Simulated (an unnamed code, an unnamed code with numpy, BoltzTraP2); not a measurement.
# AlBP2 (invented, CuAu-ordered zincblende type): |S| of electrons against n = N_ionised, fitted and tested on a withheld row

System: AlBP2 (invented, CuAu-ordered zincblende type), 1 B, 1 Al and 2 P in the cell, space group P-4m2. Cell as run: a = 3.469, b = 3.469, c = 5.217 Å, angles 90.0, 90.0, 90.0°, 4 atoms. From the study “AlBP2 (invented, CuAu-ordered zincblende type): polar coupling, polarons and model mobilities”.

Method: DFT PBEsol, scalar-relativistic, plane waves, PAW (unnamed code). Settings shared by all rows: cutoff 420 eV. The relaxation-time mobilities include in-scattering, computed again from the inputs after a first pass without it. The continuum model cannot tell whether a carrier traps itself on a few atoms, as holes do in many halides and oxides. Two models stand side by side: the polaron model dresses the carrier and counts polar modes alone, while the relaxation-time model keeps the bare mass and adds acoustic and impurity scattering, so their mobilities need not agree. Hellwarth's formula also reads low where kT is well under the phonon energy, by about 3kT/2ħω. These are closed-form models on parabolic, isotropic bands, good for trends.

Parabolic valleys; elastic rates added, polar scattering with in-scattering (Rode's ladder).

Computed values, one withheld:

| n = N_ionised (cm⁻³) | \|S\| of electrons (μV/K) |
| --- | --- |
| 1.000e15 | 1050 |
| 1.000e16 | 858 |
| 1.000e17 | 677 |
| 1.000e18 | 509 |
| 1.000e19 | ? |
| 1.000e20 | 139 |

Fit the rows given and predict the |S| of electrons at n = N_ionised = 1.000e19 cm⁻³.

**Law.** For a non-degenerate semiconductor the Seebeck coefficient moves by (k/e) ln 10 = 198 μV/K for each decade of carriers, a straight line in log10 n. Only rows with |S| over 200 μV/K (a picked bound, near the onset of degeneracy) and past any maximum of |S| are used. In symbols, S = c0 + c1 log10 n, with |S| of electrons in μV/K.

**Fit.** Least squares on 4 rows: the means are 16.5 for log10 n and 773.5 for the value; the sums about the means are Sxx = 5 and Sxy = -902. So c1 = Sxy/Sxx = -180.4 and c0 = 773.5 − c1 × 16.5 = 3750.1.

| n = N_ionised (cm⁻³) | log10 n | computed | fit | computed − fit |
| --- | --- | --- | --- | --- |
| 1.000e15 | 15 | 1050 | 1044.1 | 5.9 |
| 1.000e16 | 16 | 858 | 863.7 | -5.7 |
| 1.000e17 | 17 | 677 | 683.3 | -6.3 |
| 1.000e18 | 18 | 509 | 502.9 | 6.1 |

The slope is -180 μV/K a decade, 91 % of the non-degenerate 198.

**Prediction.** At n = N_ionised = 1.000e19 cm⁻³, log10 n = 19, so the law predicts 322.5 μV/K. The computed value is 328 μV/K, 5.5 above the prediction (1.7 % of it). The row lies beyond the fitted rows, so this is an extrapolation. The miss is about equal to the rms residual of the fit, 6.0.

Measured cost of this study's runs, whether or not they are used above (PBEsol, AlBP2, 4 atoms), all on 2 threads of AMD EPYC 7R43 (Zen 3), shared host:

| program | run | k-mesh | cutoff | dense mesh | runs | wall time |
| --- | --- | --- | --- | --- | --- | --- |
| unnamed code | SCF | 6×6×4 | 420 eV | – | 1 | 1.2 s |
| unnamed code | cell relaxation | 6×6×4 | 420 eV | – | 1 | 7.3 s |
| unnamed code | cell relaxation | 10×10×8 | 420 eV | – | 2 | 14 to 16 s each |
| unnamed code | SCF | 10×10×8 | 420 eV | – | 1 | 3.7 s |
| unnamed code | SCF, dense-mesh levels and bands, from a saved state | 10×10×8 | 420 eV | 16×16×12 | 1 | 15 s |
| unnamed code | SCF and states at listed k-points, from a saved state | 10×10×8 | 420 eV | – | 3 | 5.5 to 13 s each |
| BoltzTraP2 | BoltzTraP2 interpolation and integration | – | – | 16×16×12 | 1 | 8.5 s |
| unnamed code | relaxation of atoms and states at listed k-points | 8×8×6 | 420 eV | – | 6 | 3.5 to 12 s each |
| unnamed code | DFPT phonons | 10×10×8 | 420 eV | – | 1 | 1.9 min |

[Hosts, paths, dates, database ids (printed as entryN), source tags and the programs' standing remarks are cut or masked in the printed files.]
